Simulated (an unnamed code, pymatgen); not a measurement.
# An unknown phase: cell and symmetry from its lines

Radiation: Cu Kα (mean) X-rays, λ = 1.54184 Å. One phase. Its formula is NaCu2Se2. Its calculated density is 5.42 g/cm³.

Simulated with pymatgen: kinematic powder X-ray diffraction, neutral independent atoms without anomalous dispersion, Lorentz-polarisation factor of an unpolarised beam without monochromator; isotropic B of 0.94 Å² (Se), 1.25 Å² (Cu) and 1.4 Å² (Na). Listed are lines of intensity 0.1 or more between 0° and 80°, the first 20.

| 2θ (°) | d (Å) | I |
| --- | --- | --- |
| 13.533 | 6.5432 | 100.0 |
| 24.398 | 3.6484 | 39.1 |
| 31.221 | 2.8648 | 71.7 |
| 33.351 | 2.6866 | 1.3 |
| 33.358 | 2.6860 | 1.3 |
| 36.142 | 2.4852 | 20.5 |
| 36.149 | 2.4848 | 20.5 |
| 41.398 | 2.1811 | 1.2 |
| 41.916 | 2.1553 | 12.9 |
| 43.592 | 2.0762 | 40.1 |
| 43.598 | 2.0760 | 40.1 |
| 47.890 | 1.8995 | 41.8 |
| 49.999 | 1.8242 | 11.9 |
| 54.165 | 1.6933 | 11.9 |
| 54.170 | 1.6932 | 11.9 |
| 54.456 | 1.6850 | 3.8 |
| 54.466 | 1.6847 | 3.8 |
| 54.722 | 1.6774 | 8.3 |
| 56.234 | 1.6358 | 10.8 |
| 58.278 | 1.5832 | 10.0 |

Find the lattice, the cell and the symmetry.

A cell with orthorhombic axes accounts for every line: 1/d² = h²/a² + k²/b² + l²/c². Least squares over the listed lines gives 1/a² = 0.034652, 1/b² = 0.034637 and 1/c² = 0.005839 Å⁻².

| 2θ (°) | 1/d² obs | hkl | 1/d² calc |
| --- | --- | --- | --- |
| 13.533 | 0.02336 | 002 | 0.02336 |
| 24.398 | 0.07513 | 111 | 0.07513 |
| 31.221 | 0.12184 | 113 | 0.12184 |
| 33.351 | 0.13855 | 020 | 0.13855 |
| 33.358 | 0.13860 | 200 | 0.13861 |
| 36.142 | 0.16190 | 022 | 0.16191 |
| 36.149 | 0.16196 | 202 | 0.16196 |
| 41.398 | 0.21021 | 006 | 0.21021 |
| 41.916 | 0.21527 | 115 | 0.21527 |
| 43.592 | 0.23197 | 024 | 0.23198 |
| 43.598 | 0.23203 | 204 | 0.23203 |
| 47.890 | 0.27716 | 220 | 0.27716 |
| 49.999 | 0.30051 | 222 | 0.30051 |
| 54.165 | 0.34876 | 026 | 0.34876 |
| 54.170 | 0.34882 | 206 | 0.34882 |
| 54.456 | 0.35223 | 131 | 0.35223 |
| 54.466 | 0.35235 | 311 | 0.35234 |
| 54.722 | 0.35541 | 117 | 0.35541 |
| 56.234 | 0.37370 | 008 | 0.37371 |
| 58.278 | 0.39895 | 133 | 0.39894 |

Cell: a = 5.3720 Å, b = 5.3731 Å, c = 13.0865 Å; volume 377.7 Å³. The axes may be named in another order, which changes the symbols below.

All indices obey h, k, l all odd or all even, so the lattice is face-centred (F). The space group sets no further condition on zones or rows. Absences alone leave F222, F2mm, Fm2m, Fmm2 and Fmmm; intensities must choose among them.

Z = ρV/(1.6605 M) = 5.42 × 377.7/(1.6605 × 308.00) = 4.00, so Z = 4.

The structure behind the pattern is NaCu2Se2 in Fmmm (no. 69):

```csv
site,atom,x,y,z
8i,Se,1/2,0,0.3661
8f,Cu,3/4,1/4,1/4
4b,Na,1/2,0,0
```

A made-up structure: cell and coordinates come from a PBEsol relaxation of a made-up starting structure.

Wall times of the underlying runs (NaCu2Se2), all on 4 threads of Arm Neoverse V2, shared host:

| program | run | level | atoms | k-mesh | cutoff | wall time |
| --- | --- | --- | --- | --- | --- | --- |
| pymatgen | X-ray powder pattern | – | – | – | – | 1.1 s |
| unnamed code | cell relaxation | PBEsol, spin-polarised | 5 | 7×7×7 | 420 eV | 56 s |

[Logs are printed without paths, hosts, clocks, repeated set-up lines and the standing remarks that a program may print on its own settings, such as how far it seeks lower states.]

[A formula made up here can match a known compound.]
